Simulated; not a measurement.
# Convergence of a linear-scaling basis for random alloy of the diamond Si-Ge line, x = 0.125 (64 atoms), part 3 of 3

Aim: test how closely localised support functions follow the reference on random alloy of the diamond Si-Ge line, x = 0.125 (64 atoms), and at what cost. A setting counts as converged where the r.m.s. difference of forces stays under 1 % of the r.m.s. force.

Kohn-Sham DFT, PBE, PAW (set soft_2), plane waves.

The cell: 56 Si and 8 Ge. The host structure and its lattice constant were typed by rule, without a check against the phase diagram. Sampling is at Γ alone, for a cell whose shortest periodic width is 11 Å.

So far. Step 12 (Support functions medium, radius 6.17 Å): Forces differ from the reference by 0.025 meV/Å r.m.s., 0.0069 % of their size, well within a tolerance of 1 %; the energy by -0.052 meV/atom. It took 19 times the reference's time (shared host, so rough). The two runs also began from different starting densities, which bears on cycles and time.

## 15. The first run in detail

The first run, on the default basis, asked for the full analyses, so its electronic structure is set out here.

Length of the force by element:

| element | coordination | atoms | mean length of the force (eV/Å) | spread | least | most |
| --- | --- | --- | --- | --- | --- | --- |
| Ge | all | 8 | 0.416 | 0.174 | 0.0913 | 0.638 |
| Si | all | 56 | 0.614 | 0.236 | 0.231 | 1.11 |

Intrinsic-atomic-orbital charges by element:

| element | coordination | atoms | mean charge (e) | spread | least | most |
| --- | --- | --- | --- | --- | --- | --- |
| Ge | all | 8 | -0.0838 | 0.002 | -0.0872 | -0.0807 |
| Si | all | 56 | 0.012 | 0.0157 | -0.0107 | 0.0552 |

Charge against the make-up of the first shell:

| Si neighbours of Si | atoms | mean charge (e) |
| --- | --- | --- |
| 2 | 4 | 0.048 |
| 3 | 24 | 0.022 |
| 4 | 28 | -0.002 |

Density of states as counts of states in windows of 1 eV (from the Fermi level), total and the larger projections:

| from (eV) | to (eV) | total | Si p | Si s | Ge p |
| --- | --- | --- | --- | --- | --- |
| -14 | -13 | 0.0 | 0.0 | 0.0 | 0.0 |
| -13 | -12 | 0.7 | 0.0 | 0.5 | 0.0 |
| -12 | -11 | 4.9 | 0.8 | 2.9 | 0.1 |
| -11 | -10 | 18.5 | 4.6 | 9.8 | 0.5 |
| -10 | -9 | 21.9 | 5.0 | 14.9 | 0.9 |
| -9 | -8 | 5.7 | 2.0 | 2.4 | 0.2 |
| -8 | -7 | 32.3 | 11.2 | 17.8 | 1.8 |
| -7 | -6 | 6.0 | 3.7 | 1.5 | 0.6 |
| -6 | -5 | 24.0 | 11.3 | 9.8 | 1.7 |
| -5 | -4 | 0.9 | 0.8 | 0.1 | 0.1 |
| -4 | -3 | 59.8 | 45.7 | 6.4 | 6.5 |
| -3 | -2 | 15.0 | 13.1 | 0.0 | 1.8 |
| -2 | -1 | 59.5 | 51.5 | 0.0 | 7.3 |
| -1 | 0 | 3.7 | 3.0 | 0.0 | 0.5 |
| 0 | 1 | 17.4 | 9.5 | 3.7 | 1.1 |
| 1 | 2 | 17.7 | 8.0 | 6.7 | 1.0 |
| 2 | 3 | 34.7 | 19.6 | 6.9 | 2.4 |
| 3 | 4 | 25.5 | 13.5 | 2.2 | 1.8 |

With fixed occupations the program's Fermi level is the highest filled level.

Between -25 and -14 eV lie 80 more states.

The levels nearest the highest filled one (over half full), pooled over k-points and spins:

| level less the highest filled one (eV) | occupation |
| --- | --- |
| -1.21 | 2 |
| -1.18 | 2 |
| -1.17 | 2 |
| -0.0597 | 2 |
| -0.0303 | 2 |
| 0 | 2 |
| 0.633 | 0 |
| 0.647 | 0 |
| 0.676 | 0 |
| 0.702 | 0 |
| 0.729 | 0 |
| 0.786 | 0 |

Electrostatic potential energy in the ac plane at fractional y = 0.001, with atoms of Si and Ge within 0.2 Å of it. With pseudopotentials it is smooth inside the atoms' cores, unlike the true potential.

Ten even steps from '_' (-49 eV) to '@' (10 eV), each cell a mean:
```
__::**@@@@@@@@@@@@@@@@@@@@##::__..==%%@@@@@@@@@@@@@@@@@@%%==__
++**%%@@@@@@@@@@@@@@@@@@@@%%##****%%@@@@@@@@@@@@@@@@@@@@@@##++
@@@@@@@@@@@@@@@@@@@@@@@@@@@@@@@@@@@@@@@@@@@@@@@@@@@@@@@@@@@@@@
@@@@@@@@@@@@%%%%%%%%@@@@@@@@@@@@@@@@@@@@@@@@%%%%%%@@@@@@@@@@@@
@@@@@@@@@@%%**====++%%@@@@@@@@@@@@@@@@@@@@##==::==##@@@@@@@@@@
@@@@@@@@@@##==::::--**@@@@@@@@@@@@@@@@@@%%==______++%%@@@@@@@@
@@@@@@@@@@##==::::==##@@@@@@@@@@@@@@@@@@%%++..__..++%%@@@@@@@@
@@@@@@@@@@%%##****##%%@@@@@@@@@@@@@@@@@@@@%%**++**%%@@@@@@@@@@
@@@@@@@@@@@@@@@@@@@@@@@@@@@@@@@@@@@@@@@@@@@@@@@@@@@@@@@@@@@@@@
%%%%@@@@@@@@@@@@@@@@@@@@@@@@%%%%%%@@@@@@@@@@@@@@@@@@@@@@@@@@%%
--++%%@@@@@@@@@@@@@@@@@@@@##++::--**%%@@@@@@@@@@@@@@@@@@%%**--
__..**%%@@@@@@@@@@@@@@@@%%**..____--%%@@@@@@@@@@@@@@@@@@%%--__
__::**@@@@@@@@@@@@@@@@@@@@**::____==%%@@@@@@@@@@@@@@@@@@%%==__
++##%%@@@@@@@@@@@@@@@@@@@@%%##++**%%@@@@@@@@@@@@@@@@@@@@@@%%**
@@@@@@@@@@@@@@@@@@@@@@@@@@@@@@@@@@@@@@@@@@@@@@@@@@@@@@@@@@@@@@
@@@@@@@@@@@@%%%%%%%%@@@@@@@@@@@@@@@@@@@@@@@@%%%%%%@@@@@@@@@@@@
@@@@@@@@@@%%++----++%%@@@@@@@@@@@@@@@@@@@@##==::==##@@@@@@@@@@
@@@@@@@@@@##::____..##@@@@@@@@@@@@@@@@@@%%==______==%%@@@@@@@@
@@@@@@@@@@##--____--##@@@@@@@@@@@@@@@@@@%%++..__..++%%@@@@@@@@
@@@@@@@@@@@@##****##@@@@@@@@@@@@@@@@@@@@@@%%**++**%%@@@@@@@@@@
@@@@@@@@@@@@@@@@@@@@@@@@@@@@@@@@@@@@@@@@@@@@@@@@@@@@@@@@@@@@@@
%%%%@@@@@@@@@@@@@@@@@@@@@@@@%%%%%%%%@@@@@@@@@@@@@@@@@@@@@@@@%%
--++%%@@@@@@@@@@@@@@@@@@@@%%++::--**%%@@@@@@@@@@@@@@@@@@%%##==
__..**%%@@@@@@@@@@@@@@@@@@**..____--##@@@@@@@@@@@@@@@@@@%%--__
```
Columns run along a (11.0 Å; values clipped at the 3rd and 97th percentile), rows up along c (11.0 Å). Atoms in or near the plane, at fractional coordinates: Si at (0.00, 0.00), Si at (0.25, 0.25), Si at (0.00, 0.50), Ge at (0.25, 0.75), Si at (0.50, 0.00), Si at (0.75, 0.25), Si at (0.50, 0.50), Si at (0.75, 0.75).

Valence density in the ac plane at fractional y = 0.001, with atoms of Si and Ge within 0.2 Å of it. It is the smooth field of the valence electrons, not physical close to the nuclei.

Values in e/Å³, 13 rows by 16 columns, each cell a mean:
```
 0  0  0  0  0  0  0  0  0  0  0  0  0  0  0  0
 0  0  0  0  0  0  0  0  0  0  0  0  0  0  0  0
 0  0  0  3  6  0  0  0  0  0  0  0  0  0  0  0
 0  0  0  6 14  1  0  0  0  0  0  0  0  0  0  0
 0  0  0  0  0  0  0  0  0  0  0  0  0  0  0  0
 0  0  0  0  0  0  0  0  0  0  0  0  0  0  0  0
 0  0  0  0  0  0  0  0  0  0  0  0  0  0  0  0
 0  0  0  0  0  0  0  0  0  0  0  0  0  0  0  0
 0  0  0  0  0  0  0  0  0  0  0  0  0  0  0  0
 0  0  0  0  0  0  0  0  0  0  0  0  0  0  0  0
 0  0  0  0  0  0  0  0  0  0  0  0  0  0  0  0
 0  0  0  0  0  0  0  0  0  0  0  0  0  0  0  0
 0  0  0  0  0  0  0  0  0  0  0  0  0  0  0  0
```
Columns run along a (11.0 Å), rows up along c (11.0 Å). Atoms in or near the plane, at fractional coordinates: Si at (0.00, 0.00), Si at (0.25, 0.25), Si at (0.00, 0.50), Ge at (0.25, 0.75), Si at (0.50, 0.00), Si at (0.75, 0.25), Si at (0.50, 0.50), Si at (0.75, 0.75).

Mean intrinsic-atomic-orbital charges: Ge -0.08, Si +0.01 e. Charges this small depend on the projection, at times even in sign. The charge on Si changes by -0.024 e for each Si neighbour that takes the place of another kind, on average. The largest share in the top eV of filled states is Si p (86 % of the projected weight), and in the lowest eV of empty states Si p (52 % of the projected weight).

## 16. Structure statistics

Bonds and neighbours are counted at the geometry of the runs.

Density 2.68 g/cm³, 20.86 Å³ an atom.

Pair distribution functions g(r), in bins of 0.1 Å:

| r (Å) | total | Si-Si | Si-Ge | Ge-Ge |
| --- | --- | --- | --- | --- |
| 2.25 | 0.00 | 0.00 | 0.00 | 0.00 |
| 2.35 | 8.16 | 7.88 | 9.70 | 0.00 |
| 2.45 | 3.52 | 3.56 | 3.63 | 0.00 |
| 2.55 | 0.00 | 0.00 | 0.00 | 0.00 |
| 2.65 | 0.00 | 0.00 | 0.00 | 0.00 |
| 2.75 | 0.00 | 0.00 | 0.00 | 0.00 |
| 2.85 | 0.00 | 0.00 | 0.00 | 0.00 |
| 2.95 | 0.00 | 0.00 | 0.00 | 0.00 |
| 3.05 | 0.00 | 0.00 | 0.00 | 0.00 |
| 3.15 | 0.00 | 0.00 | 0.00 | 0.00 |
| 3.25 | 0.00 | 0.00 | 0.00 | 0.00 |
| 3.35 | 0.00 | 0.00 | 0.00 | 0.00 |
| 3.45 | 0.00 | 0.00 | 0.00 | 0.00 |
| 3.55 | 0.00 | 0.00 | 0.00 | 0.00 |
| 3.65 | 0.00 | 0.00 | 0.00 | 0.00 |
| 3.75 | 0.04 | 0.05 | 0.00 | 0.00 |
| 3.85 | 7.90 | 8.19 | 6.97 | 6.63 |
| 3.95 | 5.20 | 4.82 | 6.76 | 2.15 |
| 4.05 | 0.00 | 0.00 | 0.00 | 0.00 |
| 4.15 | 0.00 | 0.00 | 0.00 | 0.00 |
| 4.25 | 0.00 | 0.00 | 0.00 | 0.00 |
| 4.35 | 0.00 | 0.00 | 0.00 | 0.00 |
| 4.45 | 0.28 | 0.37 | 0.00 | 0.00 |
| 4.55 | 8.11 | 7.98 | 8.33 | 11.20 |
| 4.65 | 1.16 | 1.23 | 1.00 | 0.00 |
| 4.75 | 0.00 | 0.00 | 0.00 | 0.00 |
| 4.85 | 0.00 | 0.00 | 0.00 | 0.00 |
| 4.95 | 0.00 | 0.00 | 0.00 | 0.00 |
| 5.05 | 0.00 | 0.00 | 0.00 | 0.00 |
| 5.15 | 0.00 | 0.00 | 0.00 | 0.00 |
| 5.25 | 0.00 | 0.00 | 0.00 | 0.00 |
| 5.35 | 0.00 | 0.00 | 0.00 | 0.00 |
| 5.45 | 1.37 | 1.29 | 1.66 | 1.11 |
| 5.55 | 1.92 | 1.97 | 1.78 | 1.07 |
| 5.65 | 0.00 | 0.00 | 0.00 | 0.00 |
| 5.75 | 0.00 | 0.00 | 0.00 | 0.00 |
| 5.85 | 0.00 | 0.00 | 0.00 | 0.00 |
| 5.95 | 2.78 | 2.80 | 2.53 | 5.58 |
| 6.05 | 2.75 | 2.78 | 2.74 | 1.83 |
| 6.15 | 0.00 | 0.00 | 0.00 | 0.00 |
| 6.25 | 0.00 | 0.00 | 0.00 | 0.00 |
| 6.35 | 0.00 | 0.00 | 0.00 | 0.00 |
| 6.45 | 0.00 | 0.00 | 0.00 | 0.00 |
| 6.55 | 0.00 | 0.00 | 0.00 | 0.00 |

Bonds by pair of elements; cutoffs follow the first minimum of g(r), held within bounds set by covalent radii, and pairs that aren't listed don't count as bonded:

| pair A-B | cutoff (Å) | bonds | mean length (Å) | spread (Å) | shortest (Å) | B about A | A about B |
| --- | --- | --- | --- | --- | --- | --- | --- |
| Si-Si | 2.83 | 96 | 2.38 | 0.03 | 2.30 | 3.43 | 3.43 |
| Si-Ge | 2.83 | 32 | 2.38 | 0.022 | 2.34 | 0.571 | 4 |

How many atoms have how many bonded neighbours:

| element | mean | 4 |
| --- | --- | --- |
| Ge | 4 | 8 |
| Si | 4 | 56 |

Rings of the network by King's shortest-path rule, up to 12 atoms, one path for each pair of neighbours; H, halogens, alkali and alkaline-earth atoms are left out, and the last column divides by all other atoms, bonded or not:

| ring size (atoms) | rings | per network atom |
| --- | --- | --- |
| 6 | 128 | 2 |

First main peaks of g(r), for some of the pairs, lie near 2.38 Å (Si-Si) and 2.39 Å (Si-Ge). With the cutoffs above, all Ge atoms have 4 and all Si atoms have 4 bonded neighbours. All rings counted have 6 atoms.

Local excerpt of 10 atoms (numbers count through the whole input) about Si7, picked at random; x, y, z are measured from there.

| atom | x | y | z | distance (Å) | bonds | intrinsic-atomic-orbital charge (e) | Fx | Fy | Fz (eV/Å) |
| --- | --- | --- | --- | --- | --- | --- | --- | --- | --- |
| Si7 | 0.00 | 0.00 | 0.00 | 0.00 | 4 | 0.00 | 0.33 | -0.13 | 0.18 |
| Si12 | -1.36 | 1.38 | -1.33 | 2.35 | 4 | 0.00 | -0.40 | -0.09 | -0.27 |
| Si2 | -1.33 | -1.41 | 1.38 | 2.38 | 4 | 0.00 | -0.32 | 0.16 | 0.00 |
| Si14 | 1.40 | -1.38 | -1.34 | 2.38 | 4 | 0.02 | 0.15 | 0.14 | 0.13 |
| Si8 | 1.39 | 1.38 | 1.37 | 2.39 | 4 | 0.02 | 0.24 | -0.16 | -0.19 |
| Si29 | 0.01 | 2.72 | -2.71 | 3.84 | 4 | 0.00 | 0.38 | 0.18 | 0.00 |
| Si3 | -2.73 | -0.03 | 2.75 | 3.87 | 4 | -0.01 | -0.08 | 0.31 | 0.03 |
| Si43 | 2.78 | -0.02 | -2.71 | 3.89 | 4 | 0.00 | -0.49 | 0.23 | -0.24 |
| Si1 | -2.75 | -2.75 | -0.03 | 3.89 | 4 | 0.01 | 0.23 | -0.14 | 0.73 |
| Ge13 | 0.02 | -2.77 | -2.74 | 3.89 | 4 | -0.08 | 0.02 | 0.08 | 0.04 |

The column of bonds counts only the pairs Si-Si within 2.83 Å, Si-Ge within 2.83 Å; other neighbours, such as metal atoms beside each other in a compound, aren't counted, and periodic images can show an atom twice.

## 17. Results

* free energy per atom: -1093.0806 eV/atom
* density: 2.679 g/cm³
* pressure: 0.5737 GPa
* r.m.s. force component: 0.3669 eV/Å
* gap (highest filled to lowest empty level): 0.6335 eV
* wall time of the 11 DFT runs: 35 min

In words: Against plane waves at 750 eV, the forces differ by 0.1 meV/Å (0.027 %) with support functions medium, and by 0.013 meV/Å in the closest run (support functions high). At 64 atoms the fastest of the runs at a preset level, support functions low, takes 3.9 times the time of plane waves, in 10 SCF cycles against 8. Differences between support functions and plane waves include what basis error the plane-wave run still has. As the radius goes from 3.99 to 6.17 Å, the force difference goes from 0.13 to 0.025 meV/Å (not steadily; the least is 0.022 at 4.94 Å), and the time from 2 min to 9.1 min.

Between filled and empty levels lie 0.633 eV at Γ alone; the mesh holds the band edges only if they fold onto it, so the gap at this level can be narrower or closed, while semilocal functionals tend to narrow gaps against experiment. With the cutoffs above, all Ge atoms have 4 and all Si atoms have 4 bonded neighbours.

**Limits.** The geometry was built by rule, was displaced at random and isn't relaxed at this level: its force components are 0.37 eV/Å r.m.s.

Measured cost of this study's runs, whether or not they are used above (Si7Ge, 64 atoms, k-mesh 1×1×1), all on 4 threads of Arm Neoverse N1, shared host:

| run | level | cutoff | runs | wall time |
| --- | --- | --- | --- | --- |
| SCF and DOS | PBE | 420 eV | 1 | 23 s |
| SCF | PBE | 750 eV | 1 | 29 s |
| SCF | PBE, medium-accuracy support functions | 420 eV | 7 | 2 to 9.1 min each |
| SCF | PBE, low-accuracy support functions | 420 eV | 1 | 1.9 min |
| SCF | PBE, high-accuracy support functions | 420 eV | 1 | 4.9 min |

[Logs are printed without paths, hosts, clocks, repeated set-up lines and the standing remarks that a program may print on its own settings, such as how far it seeks lower states.]

[Hosts, paths, dates, database ids (printed as entryN), source tags and the programs' standing remarks are cut or masked in the printed files.]
